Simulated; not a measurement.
# Current across vacuum gaps: Pb(100) / 4.75 Å vacuum / Pb(100) and others

Aim: how fast does the conductance fall with the vacuum gap, starting from Pb(100) / 4.75 Å vacuum / Pb(100)?

Calculated with an electronic-structure code; plane-wave DFT, LDA, PAW files; density and current solved under bias between two reservoirs (Landauer), atoms on ideal sites; PAW set soft_1.

**1. Set-up**

The cell holds 20 atoms: 20 Pb. Its edges and angles: a = 3.501 Å, b = 3.501 Å, c = 63.307 Å, α = 90.0°, β = 90.0°, γ = 90.0°. It derives from Pb. Regions: left lead, 10 atoms (10 Pb); right lead, 10 atoms (10 Pb). Vacuum lies along c.

**2. Gap of 4.75 Å**

The density is solved on a 6×6 mesh with one point along the slab's normal, since vacuum closes the cell; the transmission takes a finer 12×12 mesh, because tunnelling weighs small parts of the zone. The current is taken at 300 K, and the energy step of 0.036 eV resolves that Fermi function; the density is filled with the wider smearing of 0.1 eV, which the coarser mesh needs. The outer part of each lead acts as a reservoir.

The input, input.yaml:

```yaml
crystal:
  lattice:
    - [3.5007442523, 0.0, 0.0]
    - [0.0, 3.5007442523, 0.0]
    - [0.0, 0.0, 63.3072]
  atoms:
    - { symbol: Pb, position: [0.0, 0.0, 0.1105719413] }
    - { symbol: Pb, position: [0.5, 0.5, 0.1496733389] }
    - { symbol: Pb, position: [0.0, 0.0, 0.1887747365] }
    - { symbol: Pb, position: [0.5, 0.5, 0.2278761342] }
    - { symbol: Pb, position: [0.0, 0.0, 0.2669775318] }
    - { symbol: Pb, position: [0.5, 0.5, 0.3060789294] }
    - { symbol: Pb, position: [0.0, 0.0, 0.345180327] }
    - { symbol: Pb, position: [0.5, 0.5, 0.3842817247] }
    - { symbol: Pb, position: [0.0, 0.0, 0.4233831223] }
    - { symbol: Pb, position: [0.5, 0.5, 0.4624845199] }
    - { symbol: Pb, position: [0.5, 0.5, 0.5375154801] }
    - { symbol: Pb, position: [0.0, 0.0, 0.5766168777] }
    - { symbol: Pb, position: [0.5, 0.5, 0.6157182753] }
    - { symbol: Pb, position: [0.0, 0.0, 0.654819673] }
    - { symbol: Pb, position: [0.5, 0.5, 0.6939210706] }
    - { symbol: Pb, position: [0.0, 0.0, 0.7330224682] }
    - { symbol: Pb, position: [0.5, 0.5, 0.7721238658] }
    - { symbol: Pb, position: [0.0, 0.0, 0.8112252635] }
    - { symbol: Pb, position: [0.5, 0.5, 0.8503266611] }
    - { symbol: Pb, position: [0.0, 0.0, 0.8894280587] }
kpoints:
  mp_grid: { grid: [6, 6, 1] }
hamiltonian:
  xc: lda
  pseudopotentials: { kind: paw, paw: { folder: soft_1 }, xc_functional: pbe }
scf:
  occupations: { method: fermi_dirac, width: 0.1 }
  max_iter: 80
output:
  current_voltage:
    leads: [[4, 6], [14, 16]]
    bias: [0.6]
    kmesh: [12, 12]
    de: 0.036
    electrode_ends: [9, 10]
  write_potential: true
  write_density: true
  volumetric_format: npy
  elf: true
```

Started as:

```bash
> dft run input.yaml --threads 4 --pin off --max-ram 15360MiB --backend cpu --events-out ev --progress --plain --runs-dir out
```

Numbers of over 12 decimals in the logs are rounded to 6 here.

What it wrote:

```text
Engine: dft, aarch64-unknown-linux-gnu
Pseudopotentials: kind: paw
Pseudopotential: Pb, paw, valence charge 14, recommended cutoff 420 eV (normal), soft_1/Pb.paw
Functional definition: SPW92
  exchange = slater_x
  correlation = pw_c
Crystal: 20 atoms, lattice volume = 775.843 Å³
Basis set: ecut = 420 eV, 15087 PW (Γ)
Bands: 168, of which v1, the nominal top of the filled ones, is band 140 counted from 1 (139 counted from 0)
Symmetry: 16 space group operations
Space group: P4/mmm (ITA 123), of the structure as read, at distance tolerance 9.2e-5 Å
k-points: 10 of 36
Non-local potential: Pb, projectors of the file, l = 0: 2, l = 1: 2, l = 2: 2, l = 3: 1
PAW form: soft (Blöchl's): semilocal exchange-correlation on the pseudo side does not see the compensation charge
PAW frozen core: Pb, regenerated for the run's functional, and the local potential with it (the file was generated under x = pbe(κ = 0.804, μ = 0.219515), c = pbe(β = 0.066725))
PAW one-centre angular grid: Pb, 590 points (default); XC on 64 Gauss nodes
Initial density: superposition of atomic densities (neutral atoms: chi_scale 0, normalization atom)
Initial wavefunctions: pseudopotential atomic-orbital guess
Functional: x = slater, c = lda
iter 1 solved again at ethr=2.70e-3 eV; its pass at ethr=3.10e-3 eV (dr2=7.55e0 eV) is discarded
SCF iter   1: F=—  HF=-232081.411778 eV  |F-HF|=—  |Δ(HF+E_count)|=         —  Δρ=9.41e-3  dr2=7.82e0  ethr=2.70e-3  ⟨swp⟩=1.2  Hψ=8445  notcnv=0
preconditioner: auto → LDOS  [metal: Δε(μ)=0.092 eV  Ē_g=15.636 eV  σ=0.100 eV  W_gap=0.22  n_scr=162 (ndim 8)  ℏωp=22.3 eV  f_vac=0.185  D(μ)=12.86/eV (n_scr^D=34)  β→1.0]
SCF iter   2: F=—  HF=-232080.946238 eV  |F-HF|=—  |Δ(HF+E_count)|=   4.66e-1  Δρ=6.79e-3  dr2=1.04e0  ethr=2.70e-3  ⟨swp⟩=3.9  Hψ=4004  notcnv=0  defer=19
SCF iter   3: F=—  HF=-232080.820248 eV  |F-HF|=—  |Δ(HF+E_count)|=   1.26e-1  Δρ=1.42e-3  dr2=5.38e-2  ethr=3.70e-4  ⟨swp⟩=2.1  Hψ=3340  notcnv=0  defer=61
SCF iter   4: F=—  HF=-232080.811545 eV  |F-HF|=—  |Δ(HF+E_count)|=   8.70e-3  Δρ=4.33e-4  dr2=4.21e-3  ethr=1.92e-5  ⟨swp⟩=2.2  Hψ=2937  notcnv=0  defer=61
SCF iter   5: F=—  HF=-232080.811222 eV  |F-HF|=—  |Δ(HF+E_count)|=   3.22e-4  Δρ=1.77e-4  dr2=3.33e-4  ethr=1.50e-6  ⟨swp⟩=2.1  Hψ=2852  notcnv=0  defer=61
SCF iter   6: F=—  HF=-232080.811148 eV  |F-HF|=—  |Δ(HF+E_count)|=   7.40e-5  Δρ=2.12e-5  dr2=8.05e-6  ethr=1.19e-7  ⟨swp⟩=2.1  Hψ=2900  notcnv=0  defer=61
SCF iter   7: F=—  HF=-232080.811585 eV  |F-HF|=—  |Δ(HF+E_count)|=   4.36e-4  Δρ=4.43e-6  dr2=5.41e-7  ethr=2.88e-9  ⟨swp⟩=2.4  Hψ=2995  notcnv=0  defer=61
SCF iter   8: F=-232080.811585 eV  HF=-232080.811585 eV  |F-HF|=6.67e-8  |Δ(HF+E_count)|=   3.54e-8  Δρ=1.91e-6  dr2=7.72e-8  ethr=3.57e-11  ⟨swp⟩=8.5  Hψ=7198  notcnv=0
SCF 1 converged in 8 iterations: F = -232080.811585 eV  dr2 = 7.72e-8
  greatest PAW one-centre occupation: 0.979 electrons in one spin orbital (limit 2), on the Pb atom at site 10 (counted from 0), in its partial waves of l = 2
bias +0 V, iteration  1: dr2 1.04e-2 eV, mean Fermi level 7.6347 eV
bias +0 V, iteration  2: dr2 4.48e-4 eV, mean Fermi level 7.6364 eV
bias +0 V, iteration  3: dr2 1.63e-4 eV, mean Fermi level 7.6364 eV
bias +0 V, iteration  4: dr2 1.49e-5 eV, mean Fermi level 7.6365 eV
bias +0 V, iteration  5: dr2 1.95e-6 eV, mean Fermi level 7.6365 eV
bias +0 V, iteration  6: dr2 2.61e-8 eV, mean Fermi level 7.6365 eV
bias +0.6 V, iteration  1: dr2 1.67e2 eV, mean Fermi level 7.6046 eV
bias +0.6 V, iteration  2: dr2 2.09e1 eV, mean Fermi level 7.6332 eV
bias +0.6 V, iteration  3: dr2 2.61e-1 eV, mean Fermi level 7.6413 eV
bias +0.6 V, iteration  4: dr2 2.38e-2 eV, mean Fermi level 7.6391 eV
bias +0.6 V, iteration  5: dr2 1.07e-3 eV, mean Fermi level 7.6390 eV
bias +0.6 V, iteration  6: dr2 8.03e-5 eV, mean Fermi level 7.6389 eV
bias +0.6 V, iteration  7: dr2 1.25e-4 eV, mean Fermi level 7.6388 eV
bias +0.6 V, iteration  8: dr2 2.74e-5 eV, mean Fermi level 7.6388 eV
bias +0.6 V, iteration  9: dr2 2.27e-6 eV, mean Fermi level 7.6388 eV
bias +0.6 V, iteration 10: dr2 1.24e-7 eV, mean Fermi level 7.6388 eV
bias +0.6 V, iteration 11: dr2 4.76e-9 eV, mean Fermi level 7.6388 eV
transmission: 98 of 952 steps passed
transmission: 192 of 952 steps passed
[...]
transmission: 952 of 952 steps passed
WARN: The output density's exchange-correlation potential varies sharply where the density is thin. Do not read a vacuum level from v_tot or v_xc, or from such a field of the output density. On a cell that repeats whose density bears no net charge and no dipole along the vacuum's axis use v_es (v_loc + v_h of the components); under efield.dipole_correction with no amplitude use v_es + v_field, which holds any externa [...]
SCF converged after 8 iterations
Free energy (F): -232080.811585 eV
Harris-Foulkes:  -232080.811585 eV  (|F-HF|=6.67e-8)
Internal energy: -232080.343729 eV  (E = F + TS)
E sigma→0 (E₀):  -232080.577657 eV
Entropy (-TS):   -0.467855 eV (-23.393 meV/atom)
Fermi energy:    7.633904 eV
--- Per-component energies (eV) ---
  E_band       = -1664.772515
  E_kinetic    = 5871.499510
  E_local      = -191796.494625  (includes V_loc(G=0)·N_el)
  E_nonlocal   = 6184.379041
  E_hartree    = 93142.050323
  E_xc         = -4087.289750
  E_vxc        = -2776.835200  (∫ρ·V_xc dr)
  E_paw        = -201784.383394  (= ΣΔE_a)
  E_vpaw       = -5431.426829  (= ΣTr[D̂ρ^β])
  E_aug_tail   = -0.000138  (compensation charges beyond the density's cutoff)
  E_ewald      = 60391.447784
  E_core_change = -1.552481  (= ΣΔE_core)
  E_smearing   = -0.467855  (= −TS)
  E_closure    = -0.000000  (closes the sum)
  Σ components = -232080.811585   (vs F -232080.811585, Δ=0.00e0)
--- Band table (eV; the first three rows and the last of 10) ---
  k-point 0: bands = [... 136 lower, 9.8346, 9.8346, 9.8366, 9.8366, 10.1967, 10.1967, 10.2014, 10.2014, ... 24 higher]
  k-point 1: bands = [... 136 lower, 8.4341, 8.5536, 8.9193, 9.0233, 9.2496, 9.4052, 9.8882, 9.9906, ... 24 higher]
  k-point 2: bands = [... 136 lower, 6.9192, 6.9634, 7.1370, 7.3019, 7.8052, 7.8813, 8.1973, 8.3475, ... 24 higher]
  k-point 9: bands = [... 136 lower, 5.9585, 5.9585, 5.9733, 5.9733, 6.6167, 6.6167, 6.6384, 6.6384, ... 24 higher]
--- Current–voltage curve ---
  leads      : [4, 6] from 7.00 to 29.28 and [14, 16] from 34.03 to 56.31 Å, reservoirs outside 21.18 and 42.13
  electrodes : end at 29.28 and 34.03 Å
  density    : 213 bands, filled at a thermal energy of 1.000e-1 eV; current at 300 K
  bias (V)   current (A)   every other point   every other energy   edges, levels   drop (V)   electrons moved   misfit (meV)   iterations
        +0      0.0000e0            0.0000e0             0.0000e0        0.0000e0     +0.000            0.00e0           47.2   6
      +0.6     1.1888e-5           1.0389e-5            1.1884e-5       1.5607e-9     +0.540           1.48e-2           54.9   11
  At 0 V the conductance is 2.1175e-5 S, 1.7278e14 S/m².
```

The job ended after 8.8 min (4 threads of Arm Neoverse V1, shared host; peak memory 4.9 GiB; 32 min of CPU time).

Numbers from this step:

* free energy: -232080.8116 eV
* energy at zero smearing: -232080.5777 eV
* Fermi energy: 7.634 eV
* conductance at 0 V: 1.73e14 S/m²
* conductance at 0 V per cell: 0.2733 G₀
* current at 0.6 V: 1.19e-5 A
* voltage drop at 0.6 V: 0.5397 V
* cell area: 12.26 Å²
* I/V at the lowest positive bias, per cell: 0.2557 G₀

Cell area 12.255 Å². Current through one cell, I against bias:

```
bias (V)  current through one cell, I (μA)
   0.000                                 0
   0.600                              11.9
```

Curves for up to five of the biases; the window between the two Fermi levels is ±V/2. Table of transmission per spin, zone mean by energy, zero at the mean Fermi level; read off at these points:

```
energy (eV)    0 V  0.6 V
     -0.576      -  0.221
     -0.540      -  0.220
     -0.504      -  0.219
     -0.468      -  0.223
     -0.432      -  0.223
     -0.360      -  0.225
     -0.324      -  0.236
     -0.288  0.264  0.239
     -0.252  0.264  0.244
     -0.216  0.260  0.245
     -0.180  0.256  0.263
     -0.144  0.257  0.246
     -0.108  0.257  0.246
     -0.072  0.262  0.251
     -0.036  0.267  0.255
      0.000  0.274  0.256
      0.036  0.278  0.256
      0.072  0.292  0.256
      0.108  0.296  0.254
      0.144  0.309  0.243
      0.180  0.318  0.271
      0.216  0.329  0.277
      0.252  0.343  0.276
      0.288  0.355  0.280
      0.324      -  0.270
      0.360      -  0.291
      0.432      -  0.293
      0.468      -  0.296
      0.504      -  0.300
      0.540      -  0.309
      0.576      -  0.311
```

The open channels of the leads at 0 V, zone mean by energy, zero at the Fermi level:

```
energy (eV)  channels left  channels right
     -0.288           1.49            1.49
     -0.252           1.49            1.49
     -0.216           1.49            1.49
     -0.180           1.49            1.49
     -0.144           1.44            1.44
     -0.108           1.47            1.47
     -0.072           1.58            1.58
     -0.036           1.58            1.58
      0.000           1.58            1.58
      0.036           1.58            1.58
      0.072           1.52            1.52
      0.108           1.52            1.52
      0.144           1.52            1.52
      0.180           1.52            1.52
      0.216           1.56            1.56
      0.252           1.56            1.56
      0.288           1.56            1.56
```

Hartree potential energy less that at 0 V, planar mean, 0.6 V against z:

z (Å), Hartree potential energy less that at 0 V, planar mean, 0.6 V (eV) and a bar from the least value:
```
      0.0     -0.004 ###############
      2.5      0.137 ######################
      5.0      0.269 ############################
      7.5      0.303 ##############################
     10.0      0.299 ##############################
     12.5      0.296 ##############################
     15.0      0.290 #############################
     17.5      0.280 #############################
     20.0      0.274 #############################
     22.5      0.272 ############################
     25.0      0.264 ############################
     27.5      0.249 ###########################
     30.0      0.247 ###########################
     32.5     -0.179 ######
     35.0     -0.269 #
     37.5     -0.256 ##
     40.0     -0.265 ##
     42.5     -0.265 ##
     45.0     -0.268 #
     47.5     -0.278 #
     50.0     -0.292 
     52.5     -0.294 
     55.0     -0.297 
     57.5     -0.291 
     60.0     -0.191 #####
     62.5     -0.050 ############
```

Valence density in the ca plane at fractional y = 0.000, with atoms of Pb within 0.2 Å of it. It is the smooth field of the valence electrons, not physical close to the nuclei.

Ten steps, logarithmic in the rise over the least value, from '0' (0.0 e/Å³) to '9' (7.6 e/Å³), each cell a mean:
```
36899742111112479986421111125899853100000000
24677532111112357765311111124677642100000000
22344321111111234443211111112344321000000000
11222211111111122221111111111222210000000000
11122111112111112221111111111122110000000000
12233221111111123332111111112233211000000000
23565432111111245654211111123456531000000000
35788642111112468886321111124788752100000000
36899852110112479997421111135899863100000000
```
Columns run along c (16.0 Å, from fractional 0.72 to 0.97 of the cell), rows up along a (3.5 Å). Atoms in or near the plane, at fractional coordinates: Pb at (0.73, 0.00), Pb at (0.81, 0.00), Pb at (0.89, 0.00).

Electrostatic potential energy in the ca plane at fractional y = 0.000, with atoms of Pb within 0.2 Å of it. With pseudopotentials it is smooth inside the atoms' cores, unlike the true potential.

Values in eV, 5 rows by 16 columns, each cell a mean:
```
-13 -32  -2  10  10 -14 -32  -1  10  10 -16 -31   1  11  12  12
  6  -3   8  10  10   5  -2   8  10  10   5  -2   9  11  12  12
  9   8  10   9  10   9   8  10   9  10   9   8  10  11  12  12
  2 -13   6  10  10   1 -12   6  10  10   0 -12   7  11  12  12
-16 -32  -5  10  10 -18 -32  -4  11   9 -20 -32  -2  11  12  12
```
Columns run along c (16.0 Å, from fractional 0.72 to 0.97 of the cell; values clipped at the 3rd and 97th percentile), rows up along a (3.5 Å). Atoms in or near the plane, at fractional coordinates: Pb at (0.73, 0.00), Pb at (0.81, 0.00), Pb at (0.89, 0.00).

ELF in the ca plane at fractional y = 0.000, with atoms of Pb within 0.2 Å of it. It is the smooth field of the valence electrons, not physical close to the nuclei.

Ten even steps from '0' (0.00) to '9' (0.47), each cell a mean:
```
78401786321236882038863223468511599974100000
68877975322235788788743233457877999863100000
56788764333334678887533334456788888631000000
45555543444444455555433334445566654311000000
44444443444444444444333334445555543210000000
46677654333344567766433334455677776421000000
67899875333334689998643333456889999752100000
78634886322235785369753223468743799973100000
78300686421236871028863223568400499974200000
```
Columns run along c (16.0 Å, from fractional 0.72 to 0.97 of the cell), rows up along a (3.5 Å). Atoms in or near the plane, at fractional coordinates: Pb at (0.73, 0.00), Pb at (0.81, 0.00), Pb at (0.89, 0.00).

I/V at 0.6 V is 0.2557 G0 per cell.

By hand: at 0.6 V the transmission averages 0.256 per spin between −V/2 and V/2, so I ≈ G0 T V = 7.748×10⁻⁵ S × 0.256 × 0.6 V = 1.2e-5 A, against 1.2e-5 A from the program's sum.

(Part 1 of 2 ends here.)

[Logs are printed without paths, hosts, clocks, repeated set-up lines and the standing remarks that a program may print on its own settings, such as how far it seeks lower states.]

[Hosts, paths, dates, database ids (printed as entryN), source tags and the programs' standing remarks are cut or masked in the printed files.]
